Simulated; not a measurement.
# Thickness series of a FeCo/CdF2/FeCo junction, part 6 of 9

How fast does the current through FeCo/CdF2/FeCo fall with each added layer? Both electrodes are FeCo B2(001) sqrt2 x sqrt2; the barrier is CdF2 fluorite(001) (Cd and Cd faces). In the first transport cell, after relaxation, the nearest pair of electrode and barrier is Fe–Cd at 2.91 Å, at a slant, at the lower face and Fe–Cd at 2.91 Å, at a slant, at the upper one. All share a net of side 3.882 Å, which strains the lower electrode by -3.4 % and the barrier by +0.0 %, against typed lattice constants near PBE's. The first steps treat the bulk electrodes alone.

PBE DFT, plane waves, PAW files (the session's first sound run).

So far, conductance g0 of the junction (G₀): step 5 (conductance, atomic planes in the barrier 5, gap between …) 0.0121; step 7 (62 atoms, atomic planes in the barrier 7, gap between the …) 0.00440.

The structure was built from a prototype and need not be the compound's stable phase.

## (8) Conductance with antiparallel moments, 62 atoms, alignment antiparallel

Level of this step: PBE DFT, plane waves, PAW files; ballistic transmission by layer matching between semi-infinite leads.

The antiparallel state for this cell.

File input.yaml:

```yaml
crystal:
  lattice:
    - [3.882, 0.0, 0.0]
    - [0.0, 3.882, 0.0]
    - [0.0, 0.0, 62.2682270055]
  atoms:
    - { symbol: Fe, position: [0.0, 0.0, 0.1124168832], spin: 2.4 }
    - { symbol: Fe, position: [0.5, 0.5, 0.1124168832], spin: 2.4 }
    - { symbol: Co, position: [0.5, 0.0, 0.1363453582], spin: 1.7 }
    - { symbol: Co, position: [0.0, 0.5, 0.1363453582], spin: 1.7 }
    - { symbol: Fe, position: [0.0, 0.0, 0.1602738332], spin: 2.4 }
    - { symbol: Fe, position: [0.5, 0.5, 0.1602738332], spin: 2.4 }
    - { symbol: Co, position: [0.5, 0.0, 0.1842023082], spin: 1.7 }
    - { symbol: Co, position: [0.0, 0.5, 0.1842023082], spin: 1.7 }
    - { symbol: Fe, position: [0.0, 0.0, 0.2081307832], spin: 2.4 }
    - { symbol: Fe, position: [0.5, 0.5, 0.2081307832], spin: 2.4 }
    - { symbol: Co, position: [0.5, 0.0, 0.2320592582], spin: 1.7 }
    - { symbol: Co, position: [0.0, 0.5, 0.2320592582], spin: 1.7 }
    - { symbol: Fe, position: [0.0, 0.0, 0.2559877332], spin: 2.4 }
    - { symbol: Fe, position: [0.5, 0.5, 0.2559877332], spin: 2.4 }
    - { symbol: Co, position: [0.5, 0.0, 0.2799162082], spin: 1.7 }
    - { symbol: Co, position: [0.0, 0.5, 0.2799162082], spin: 1.7 }
    - { symbol: Fe, position: [0.0, 0.0, 0.3038446832], spin: 2.4 }
    - { symbol: Fe, position: [0.5, 0.5, 0.3038446832], spin: 2.4 }
    - { symbol: Co, position: [0.5, 0.0, 0.3277731582], spin: 1.7 }
    - { symbol: Co, position: [0.0, 0.5, 0.3277731582], spin: 1.7 }
    - { symbol: Fe, position: [0.0, 0.0, 0.3517016332], spin: 2.4 }
    - { symbol: Fe, position: [0.5, 0.5, 0.3517016332], spin: 2.4 }
    - { symbol: Co, position: [0.5, 0.0, 0.3756301082], spin: 1.7 }
    - { symbol: Co, position: [0.0, 0.5, 0.3756301082], spin: 1.7 }
    - { symbol: Fe, position: [0.0, 0.0, 0.399177461], spin: 2.4 }
    - { symbol: Fe, position: [0.5, 0.5, 0.399177461], spin: 2.4 }
    - { symbol: Cd, position: [0.5, 0.0, 0.4340286206] }
    - { symbol: F, position: [0.0, 0.0, 0.4559256053] }
    - { symbol: F, position: [0.5, 0.5, 0.4559256053] }
    - { symbol: Cd, position: [0.0, 0.5, 0.478021266] }
    - { symbol: F, position: [0.0, 0.0, 0.4999999954] }
    - { symbol: F, position: [0.5, 0.5, 0.4999999954] }
    - { symbol: Cd, position: [0.5, 0.0, 0.5219787275] }
    - { symbol: F, position: [0.0, 0.0, 0.5440743852] }
    - { symbol: F, position: [0.5, 0.5, 0.5440743852] }
    - { symbol: Cd, position: [0.0, 0.5, 0.5659713732] }
    - { symbol: Fe, position: [0.5, 0.5, 0.6008225413], spin: -2.4 }
    - { symbol: Fe, position: [0.0, 0.0, 0.6008225413], spin: -2.4 }
    - { symbol: Co, position: [0.0, 0.5, 0.6243698918], spin: -1.7 }
    - { symbol: Co, position: [0.5, 0.0, 0.6243698918], spin: -1.7 }
    - { symbol: Fe, position: [0.5, 0.5, 0.6482983668], spin: -2.4 }
    - { symbol: Fe, position: [0.0, 0.0, 0.6482983668], spin: -2.4 }
    - { symbol: Co, position: [0.0, 0.5, 0.6722268418], spin: -1.7 }
    - { symbol: Co, position: [0.5, 0.0, 0.6722268418], spin: -1.7 }
    - { symbol: Fe, position: [0.5, 0.5, 0.6961553168], spin: -2.4 }
    - { symbol: Fe, position: [0.0, 0.0, 0.6961553168], spin: -2.4 }
    - { symbol: Co, position: [0.0, 0.5, 0.7200837918], spin: -1.7 }
    - { symbol: Co, position: [0.5, 0.0, 0.7200837918], spin: -1.7 }
    - { symbol: Fe, position: [0.5, 0.5, 0.7440122668], spin: -2.4 }
    - { symbol: Fe, position: [0.0, 0.0, 0.7440122668], spin: -2.4 }
    - { symbol: Co, position: [0.0, 0.5, 0.7679407418], spin: -1.7 }
    - { symbol: Co, position: [0.5, 0.0, 0.7679407418], spin: -1.7 }
    - { symbol: Fe, position: [0.5, 0.5, 0.7918692168], spin: -2.4 }
    - { symbol: Fe, position: [0.0, 0.0, 0.7918692168], spin: -2.4 }
    - { symbol: Co, position: [0.0, 0.5, 0.8157976918], spin: -1.7 }
    - { symbol: Co, position: [0.5, 0.0, 0.8157976918], spin: -1.7 }
    - { symbol: Fe, position: [0.5, 0.5, 0.8397261668], spin: -2.4 }
    - { symbol: Fe, position: [0.0, 0.0, 0.8397261668], spin: -2.4 }
    - { symbol: Co, position: [0.0, 0.5, 0.8636546418], spin: -1.7 }
    - { symbol: Co, position: [0.5, 0.0, 0.8636546418], spin: -1.7 }
    - { symbol: Fe, position: [0.5, 0.5, 0.8875831168], spin: -2.4 }
    - { symbol: Fe, position: [0.0, 0.0, 0.8875831168], spin: -2.4 }
magnetization:
  spin_polarized: true
kpoints:
  mp_grid: { grid: [8, 8, 1] }
scf:
  occupations: { method: fermi_dirac, width: 0.1 }
  max_iter: 150
hamiltonian:
  xc: pbe
output:
  transmission:
    kmesh: [18, 18]
    e_range: [-0.26, 0.27]
    de: 0.0375
    leads: [[10, 14], [48, 52]]
```

Command:

```console
> dft run input.yaml --threads 8 --pin off --max-ram 40960MiB --backend cuda --events-out ev --progress --plain --runs-dir out
```

Numbers of over 12 decimals in the logs are rounded to 6 here.

The program printed:

```text
[...]
Crystal: 62 atoms, lattice volume = 938.377 Å³
Basis set: ecut = 420 eV, 18521 PW (Γ)
Bands: 652, of which v1, the nominal top of the filled ones, is band 489 counted from 1 (488 counted from 0)
Symmetry: 8 space group operations
[...]
k-points: 15 of 64
[...]
Starting moments: Σ|m| = 108 μB on 52 of 62 sites
[...]
SCF iter   1: F=—  HF=-286341.661205 eV  |F-HF|=—  |Δ(HF+E_count)|=         —  Δρ=7.46e-2 (↑7.46e-2 ↓7.45e-2)  dr2=1.89e2  dr2_m=2.94e1  M=-0.001 μB ∫|m|=123.198 μB  β_m=0.30  ethr=3.10e-3  ⟨swp⟩=6.5  Hψ=80503  notcnv=0  defer=1539
[...]
SCF iter   6: F=—  HF=-286347.298803 eV  |F-HF|=—  |Δ(HF+E_count)|=   2.22e-1  Δρ=2.04e-3 (↑2.04e-3 ↓2.04e-3)  dr2=1.45e-1  dr2_m=1.78e-2  M=0.000 μB ∫|m|=125.395 μB  β_m=0.69  ethr=5.00e-5  ⟨swp⟩=2.0  Hψ=29938  notcnv=0  defer=2386
[...]
SCF 1 converged in 17 iterations: F = -286347.409111 eV  dr2 = 8.28e-8
[...]
SCF converged after 17 iterations
[...]
--- Transmission ---
  basis      : 137 plane waves across, 52 finite elements along
  points     : 55, standing for a mesh of 18 x 18
  on the GPU : 55 up, 55 down of these points
[...]
filled         : 47.3 meV under the level at which it is neutral
    channels       : 1.929012e0 up, 1.515432e0 down
[...]
slowest decay  : 0.0800 /Å at (0.3333, 0.2222)
[...]
filled         : 46.4 meV under the level at which it is neutral
    channels       : 1.515432e0 up, 1.929012e0 down
[...]
slowest decay  : 0.0759 /Å at (0.3333, 0.2222)
  junction   : crystal 0 to crystal 1, 15.89 to 46.28 Å
    transmission   : 5.081686e-4 up, 5.147464e-4 down
[...]
resistance     : 3.2834e0 Ω µm² beyond half of each lead's own
```

Run time: 2.1 min. Hardware: 1 × NVIDIA GB200 with 8 threads of Arm Neoverse V2, shared host; peak memory 3 GiB.

Numbers from this step:

```yaml
free_energy: -286347.4091 eV
transmission_at_the_fermi_level_spin_up: 5.08e-4
transmission_at_the_fermi_level_spin_down: 5.15e-4
junction_conductance: 3.04e11 S/m²
error_estimates_by_source_in_the_log_s_order: 2, 21.5, 33.5, 18.2, 53.6 %
resistance_area_product_beyond_the_leads: 3.283 Ω um²
```

Each spin. The transmission, zone mean by energy, zero at the Fermi level:

| energy (eV) | transmission, up | transmission, down |
| --- | --- | --- |
| -0.260 | 8.0e-5 | 8.0e-5 |
| -0.223 | 1.2e-4 | 1.2e-4 |
| -0.185 | 1.2e-4 | 1.2e-4 |
| -0.147 | 1.5e-4 | 1.5e-4 |
| -0.110 | 1.8e-4 | 1.8e-4 |
| -0.072 | 2.2e-4 | 2.2e-4 |
| -0.035 | 3.3e-4 | 3.4e-4 |
| 0.003 | 5.1e-4 | 5.1e-4 |
| 0.040 | 7.7e-4 | 7.8e-4 |
| 0.077 | 0.00100 | 0.001 |
| 0.115 | 0.00152 | 0.00150 |
| 0.152 | 0.00164 | 0.00164 |
| 0.190 | 0.00213 | 0.00212 |
| 0.228 | 0.00239 | 0.00233 |
| 0.265 | 0.00289 | 0.00289 |

Each spin. The open channels, zone mean by energy, zero at the Fermi level:

| energy (eV) | lower lead, up | upper lead, up | lower lead, down | upper lead, down |
| --- | --- | --- | --- | --- |
| -0.260 | 1.84 | 0.716 | 0.716 | 1.84 |
| -0.223 | 1.85 | 0.728 | 0.728 | 1.85 |
| -0.185 | 1.87 | 0.790 | 0.790 | 1.87 |
| -0.147 | 1.89 | 0.910 | 0.910 | 1.89 |
| -0.110 | 1.88 | 0.935 | 0.935 | 1.88 |
| -0.072 | 1.94 | 1.16 | 1.16 | 1.94 |
| -0.035 | 1.88 | 1.32 | 1.33 | 1.88 |
| 0.003 | 1.93 | 1.51 | 1.51 | 1.93 |
| 0.040 | 1.98 | 1.68 | 1.68 | 1.98 |
| 0.077 | 1.98 | 2.00 | 2.00 | 1.98 |
| 0.115 | 1.99 | 2.23 | 2.21 | 1.99 |
| 0.152 | 2.05 | 2.43 | 2.43 | 2.05 |
| 0.190 | 2.06 | 2.45 | 2.45 | 2.06 |
| 0.228 | 2.05 | 2.90 | 2.90 | 2.05 |
| 0.265 | 2.08 | 3.03 | 3.05 | 2.08 |

Transmission over k1 and k2. At 0.0025 eV from the Fermi level, spin up; zeros and values more than six decades under the largest are shown at that floor.

log10 of the mean of each cell; the least values stand at a floor. Values, 12 rows by 16 columns:
```
-5.3 -4.7 -4.2 -4.0 -4.1 -4.7 -8.1 -8.1 -8.1 -8.1 -8.1 -4.6 -4.1 -4.0 -4.3 -4.8
-4.7 -4.2 -3.8 -3.7 -4.1 -5.0 -8.1 -8.1 -8.1 -8.1 -8.1 -4.8 -4.0 -3.7 -3.8 -4.2
-5.1 -4.1 -3.9 -3.7 -3.3 -3.2 -3.3 -3.7 -4.8 -3.7 -3.3 -3.2 -3.3 -3.7 -3.9 -4.2
-5.8 -4.7 -4.7 -4.0 -3.0 -2.8 -2.8 -3.1 -4.1 -3.1 -2.8 -2.8 -3.1 -4.1 -4.6 -4.8
-8.1 -8.1 -8.1 -4.1 -3.3 -2.9 -2.3 -2.3 -3.2 -2.3 -2.4 -2.9 -3.4 -4.2 -8.1 -8.1
-8.1 -8.1 -8.1 -5.0 -4.2 -3.6 -2.9 -2.6 -3.5 -2.6 -2.9 -3.7 -4.2 -5.1 -8.1 -8.1
-8.1 -8.1 -8.1 -4.2 -3.5 -3.0 -2.4 -2.2 -3.1 -2.2 -2.4 -3.1 -3.5 -4.4 -8.1 -8.1
-8.1 -8.1 -8.1 -4.1 -3.0 -2.8 -2.5 -2.6 -3.6 -2.6 -2.6 -2.8 -3.1 -4.2 -8.1 -8.1
-5.2 -4.2 -4.0 -3.7 -3.2 -3.0 -3.1 -3.6 -4.6 -3.5 -3.1 -3.0 -3.2 -3.8 -4.0 -4.2
-4.8 -4.1 -3.8 -3.7 -3.8 -4.1 -4.1 -4.5 -5.6 -4.4 -4.2 -4.1 -3.7 -3.7 -3.8 -4.1
-5.1 -4.5 -4.1 -3.9 -4.0 -4.6 -8.1 -8.1 -8.1 -8.1 -8.1 -4.4 -4.0 -3.9 -4.1 -4.6
-6.1 -5.2 -4.7 -4.5 -4.7 -5.3 -8.1 -8.1 -8.1 -8.1 -8.1 -5.2 -4.7 -4.5 -4.7 -5.3
```
Columns: k1 (b1) from -0.5 to 0.444; rows upwards: k2 (b2) from -0.5 to 0.444.

Transmission over k1 and k2. At 0.0025 eV from the Fermi level, spin dn; zeros and values more than six decades under the largest are shown at that floor.

log10 of the mean of each cell; the least values stand at a floor. Values, 12 rows by 16 columns:
```
-5.3 -4.7 -4.2 -4.0 -4.1 -4.7 -8.1 -8.1 -8.1 -8.1 -8.1 -4.6 -4.1 -4.0 -4.3 -4.8
-4.7 -4.2 -3.8 -3.7 -4.1 -5.0 -8.1 -8.1 -8.1 -8.1 -8.1 -4.8 -4.0 -3.7 -3.8 -4.2
-5.1 -4.1 -3.9 -3.7 -3.3 -3.2 -3.3 -3.7 -4.8 -3.7 -3.3 -3.2 -3.3 -3.7 -3.9 -4.2
-5.9 -4.8 -4.7 -4.0 -3.0 -2.8 -2.8 -3.1 -4.1 -3.1 -2.8 -2.8 -3.1 -4.1 -4.6 -4.9
-8.1 -8.1 -8.1 -4.1 -3.3 -2.9 -2.3 -2.2 -3.2 -2.2 -2.4 -2.9 -3.4 -4.2 -8.1 -8.1
-8.1 -8.1 -8.1 -5.0 -4.2 -3.6 -2.9 -2.6 -3.5 -2.6 -2.9 -3.7 -4.2 -5.1 -8.1 -8.1
-8.1 -8.1 -8.1 -4.2 -3.5 -3.0 -2.4 -2.2 -3.1 -2.2 -2.4 -3.1 -3.5 -4.4 -8.1 -8.1
-8.1 -8.1 -8.1 -4.1 -3.0 -2.8 -2.5 -2.6 -3.6 -2.6 -2.5 -2.8 -3.1 -4.2 -8.1 -8.1
-5.3 -4.2 -4.0 -3.7 -3.2 -3.0 -3.1 -3.6 -4.6 -3.5 -3.1 -3.0 -3.2 -3.8 -4.0 -4.3
-4.8 -4.1 -3.7 -3.7 -3.8 -4.1 -4.1 -4.5 -5.6 -4.4 -4.2 -4.1 -3.7 -3.7 -3.8 -4.1
-5.1 -4.5 -4.1 -3.9 -4.0 -4.6 -8.1 -8.1 -8.1 -8.1 -8.1 -4.5 -4.0 -3.9 -4.1 -4.6
-6.1 -5.2 -4.7 -4.5 -4.8 -5.5 -8.1 -8.1 -8.1 -8.1 -8.1 -5.3 -4.7 -4.5 -4.7 -5.3
```
Columns: k1 (b1) from -0.5 to 0.444; rows upwards: k2 (b2) from -0.5 to 0.444.

G = 3.0e11 S/m² (1/G = 3.28 Ω µm²), 0.13 times the parallel value. The largest error estimate is 54 %, from the leads' distance from neutrality. In the worse lead the potential repeats within 8 meV, which the program lets pass, though it still puts 18 % of error on the junction's conductance through them.

## (9) Conductance, atomic planes in the barrier 9, gap between the electrodes 15.29 Å

System of this step: FeCo/CdF2/FeCo. The cell holds 65 atoms: 28 Fe, 24 Co, 5 Cd and 8 F. Cell: a = 3.882 Å, b = 3.882 Å, c = 65.005 Å, α = 90.0°, β = 90.0°, γ = 90.0°. Regions: left electrode, 26 atoms (14 Fe and 12 Co); barrier, 13 atoms (5 Cd and 8 F); right electrode, 26 atoms (14 Fe and 12 Co). Vacuum lies along c.

Barrier layers are added or taken out in the middle, and the relaxed faces stay.

File input.yaml:

```yaml
crystal:
  lattice:
    - [3.882, 0.0, 0.0]
    - [0.0, 3.882, 0.0]
    - [0.0, 0.0, 65.0053801945]
  atoms:
    - { symbol: Fe, position: [0.0, 0.0, 0.1076833945], spin: 2.4 }
    - { symbol: Fe, position: [0.5, 0.5, 0.1076833945], spin: 2.4 }
    - { symbol: Co, position: [0.5, 0.0, 0.1306043236], spin: 1.7 }
    - { symbol: Co, position: [0.0, 0.5, 0.1306043236], spin: 1.7 }
    - { symbol: Fe, position: [0.0, 0.0, 0.1535252528], spin: 2.4 }
    - { symbol: Fe, position: [0.5, 0.5, 0.1535252528], spin: 2.4 }
    - { symbol: Co, position: [0.5, 0.0, 0.1764461819], spin: 1.7 }
    - { symbol: Co, position: [0.0, 0.5, 0.1764461819], spin: 1.7 }
    - { symbol: Fe, position: [0.0, 0.0, 0.1993671111], spin: 2.4 }
    - { symbol: Fe, position: [0.5, 0.5, 0.1993671111], spin: 2.4 }
    - { symbol: Co, position: [0.5, 0.0, 0.2222880402], spin: 1.7 }
    - { symbol: Co, position: [0.0, 0.5, 0.2222880402], spin: 1.7 }
    - { symbol: Fe, position: [0.0, 0.0, 0.2452089694], spin: 2.4 }
    - { symbol: Fe, position: [0.5, 0.5, 0.2452089694], spin: 2.4 }
    - { symbol: Co, position: [0.5, 0.0, 0.2681298985], spin: 1.7 }
    - { symbol: Co, position: [0.0, 0.5, 0.2681298985], spin: 1.7 }
    - { symbol: Fe, position: [0.0, 0.0, 0.2910508277], spin: 2.4 }
    - { symbol: Fe, position: [0.5, 0.5, 0.2910508277], spin: 2.4 }
    - { symbol: Co, position: [0.5, 0.0, 0.3139717568], spin: 1.7 }
    - { symbol: Co, position: [0.0, 0.5, 0.3139717568], spin: 1.7 }
    - { symbol: Fe, position: [0.0, 0.0, 0.336892686], spin: 2.4 }
    - { symbol: Fe, position: [0.5, 0.5, 0.336892686], spin: 2.4 }
    - { symbol: Co, position: [0.5, 0.0, 0.3598136151], spin: 1.7 }
    - { symbol: Co, position: [0.0, 0.5, 0.3598136151], spin: 1.7 }
    - { symbol: Fe, position: [0.0, 0.0, 0.3823694698], spin: 2.4 }
    - { symbol: Fe, position: [0.5, 0.5, 0.3823694698], spin: 2.4 }
    - { symbol: Cd, position: [0.5, 0.0, 0.4157531668] }
    - { symbol: F, position: [0.0, 0.0, 0.4367281448] }
    - { symbol: F, position: [0.5, 0.5, 0.4367281448] }
    - { symbol: Cd, position: [0.0, 0.5, 0.4578934331] }
    - { symbol: F, position: [0.0, 0.0, 0.4789467137] }
    - { symbol: F, position: [0.5, 0.5, 0.4789467137] }
    - { symbol: Cd, position: [0.5, 0.0, 0.4999999969] }
    - { symbol: F, position: [0.5, 0.5, 0.5210532775] }
    - { symbol: F, position: [0.0, 0.0, 0.5210532775] }
    - { symbol: Cd, position: [0.0, 0.5, 0.5421065607] }
    - { symbol: F, position: [0.5, 0.5, 0.5632718461] }
    - { symbol: F, position: [0.0, 0.0, 0.5632718461] }
    - { symbol: Cd, position: [0.5, 0.0, 0.5842468272] }
    - { symbol: Fe, position: [0.0, 0.0, 0.6176305325], spin: 2.4 }
    - { symbol: Fe, position: [0.5, 0.5, 0.6176305325], spin: 2.4 }
    - { symbol: Co, position: [0.5, 0.0, 0.6401863849], spin: 1.7 }
    - { symbol: Co, position: [0.0, 0.5, 0.6401863849], spin: 1.7 }
    - { symbol: Fe, position: [0.0, 0.0, 0.663107314], spin: 2.4 }
    - { symbol: Fe, position: [0.5, 0.5, 0.663107314], spin: 2.4 }
    - { symbol: Co, position: [0.5, 0.0, 0.6860282432], spin: 1.7 }
    - { symbol: Co, position: [0.0, 0.5, 0.6860282432], spin: 1.7 }
    - { symbol: Fe, position: [0.0, 0.0, 0.7089491723], spin: 2.4 }
    - { symbol: Fe, position: [0.5, 0.5, 0.7089491723], spin: 2.4 }
    - { symbol: Co, position: [0.5, 0.0, 0.7318701015], spin: 1.7 }
    - { symbol: Co, position: [0.0, 0.5, 0.7318701015], spin: 1.7 }
    - { symbol: Fe, position: [0.0, 0.0, 0.7547910306], spin: 2.4 }
    - { symbol: Fe, position: [0.5, 0.5, 0.7547910306], spin: 2.4 }
    - { symbol: Co, position: [0.5, 0.0, 0.7777119598], spin: 1.7 }
    - { symbol: Co, position: [0.0, 0.5, 0.7777119598], spin: 1.7 }
    - { symbol: Fe, position: [0.0, 0.0, 0.8006328889], spin: 2.4 }
    - { symbol: Fe, position: [0.5, 0.5, 0.8006328889], spin: 2.4 }
    - { symbol: Co, position: [0.5, 0.0, 0.8235538181], spin: 1.7 }
    - { symbol: Co, position: [0.0, 0.5, 0.8235538181], spin: 1.7 }
    - { symbol: Fe, position: [0.0, 0.0, 0.8464747472], spin: 2.4 }
    - { symbol: Fe, position: [0.5, 0.5, 0.8464747472], spin: 2.4 }
    - { symbol: Co, position: [0.5, 0.0, 0.8693956764], spin: 1.7 }
    - { symbol: Co, position: [0.0, 0.5, 0.8693956764], spin: 1.7 }
    - { symbol: Fe, position: [0.0, 0.0, 0.8923166055], spin: 2.4 }
    - { symbol: Fe, position: [0.5, 0.5, 0.8923166055], spin: 2.4 }
magnetization:
  spin_polarized: true
kpoints:
  mp_grid: { grid: [8, 8, 1] }
scf:
  occupations: { method: fermi_dirac, width: 0.1 }
  max_iter: 150
hamiltonian:
  xc: pbe
output:
  transmission:
    kmesh: [18, 18]
    e_range: [-0.26, 0.27]
    de: 0.0375
    leads: [[10, 14], [51, 55]]
```

The program printed:

```text
[...]
Crystal: 65 atoms, lattice volume = 979.626 Å³
Basis set: ecut = 420 eV, 19337 PW (Γ)
Bands: 672, of which v1, the nominal top of the filled ones, is band 506 counted from 1 (505 counted from 0)
Symmetry: 16 space group operations
[...]
k-points: 15 of 64
[...]
Starting moments: Σ|m| = 108 μB on 52 of 65 sites
[...]
slowest decay  : 0.0799 /Å at (0.3333, 0.2222)
  crystal 1  : Co2Fe2, at the sites [51, 55], period 2.9800 Å, over 17.88 Å; its Hamiltonian steps by up to 8.0 meV
[...]
filled         : 47.2 meV under the level at which it is neutral
    channels       : 1.929012e0 up, 1.515432e0 down
[...]
slowest decay  : 0.0799 /Å at (0.3333, 0.2222)
  junction   : crystal 0 to crystal 1, 15.89 to 49.11 Å
    transmission   : 5.076822e-3 up, 2.785326e-5 down
[...]
resistance     : 7.2680e-1 Ω µm² beyond half of each lead's own
[key lines of the parts left out:]
SCF converged after 19 iterations
```

It took 1.9 min on 1 × NVIDIA GB200 with 8 threads; peak memory 2.5 GiB; 12 min of CPU time.

Each spin. The transmission, zone mean by energy, zero at the Fermi level:

| energy (eV) | transmission, up | transmission, down |
| --- | --- | --- |
| -0.260 | 0.00145 | 1.9e-6 |
| -0.223 | 0.00157 | 4.9e-6 |
| -0.185 | 0.00187 | 3.6e-6 |
| -0.147 | 0.00224 | 5.3e-6 |
| -0.110 | 0.00270 | 6.5e-6 |
| -0.072 | 0.00329 | 8.4e-6 |
| -0.035 | 0.00407 | 1.4e-5 |
| 0.003 | 0.00508 | 2.8e-5 |
| 0.040 | 0.00643 | 6.1e-5 |
| 0.077 | 0.00825 | 9.4e-5 |
| 0.115 | 0.0107 | 4.4e-4 |
| 0.152 | 0.0139 | 2.2e-4 |
| 0.190 | 0.0180 | 4.8e-4 |
| 0.228 | 0.0229 | 3.5e-4 |
| 0.265 | 0.0281 | 5.5e-4 |

G = 1.4e12 S/m² (1/G = 0.729 Ω µm²), 0.61 times the step before of this kind, a change inside the error estimates. The largest error estimate is 391 %, from the leads' potential steps. In the worse lead the potential repeats within 8 meV, which the program lets pass, though it still puts 391 % of error on the junction's conductance through them.

## (10) Side by side

Times are for 1 × NVIDIA GB200 with 8 threads of Arm Neoverse V2, shared host. Results by setting:

| no. | gap between the electrodes (Å) | junction conductance (S/m²) | resistance-area product beyond the leads (Ω um²) | time | memory (GiB) |
| --- | --- | --- | --- | --- | --- |
| 1 | 9.82 | 6.21e12 | 0.1596 | 1.9 min | 2.5 |
| 2 | 12.56 | 2.26e12 | 0.4405 | 1.9 min | 2.6 |
| 3 | 15.29 | 1.37e12 | 0.7268 | 1.9 min | 2.5 |

The runs together, line t_junction_0_up. The t_junction_0_up by energy, zero at the Fermi level:

| energy (eV) | 9.82 | 12.56 | 15.29 |
| --- | --- | --- | --- |
| -0.260 | 0.0281 | 0.00456 | 0.00145 |
| -0.223 | 0.0162 | 0.00408 | 0.00157 |
| -0.185 | 0.0166 | 0.00450 | 0.00187 |
| -0.147 | 0.0169 | 0.00494 | 0.00224 |
| -0.110 | 0.0183 | 0.00552 | 0.00270 |
| -0.072 | 0.0187 | 0.00609 | 0.00329 |
| -0.035 | 0.0213 | 0.00688 | 0.00407 |
| 0.003 | 0.0192 | 0.00747 | 0.00508 |
| 0.040 | 0.0204 | 0.00841 | 0.00643 |
| 0.077 | 0.0217 | 0.0095 | 0.00825 |
| 0.115 | 0.0232 | 0.0108 | 0.0107 |
| 0.152 | 0.0238 | 0.0122 | 0.0139 |
| 0.190 | 0.0251 | 0.0139 | 0.0180 |
| 0.228 | 0.0339 | 0.0165 | 0.0229 |
| 0.265 | 0.0276 | 0.0183 | 0.0281 |

(Continued in part 7 of 9.)

[Logs are printed without paths, hosts, clocks, repeated set-up lines and the standing remarks that a program may print on its own settings, such as how far it seeks lower states.]

[Hosts, paths, dates, database ids (printed as entryN), source tags and the programs' standing remarks are cut or masked in the printed files.]
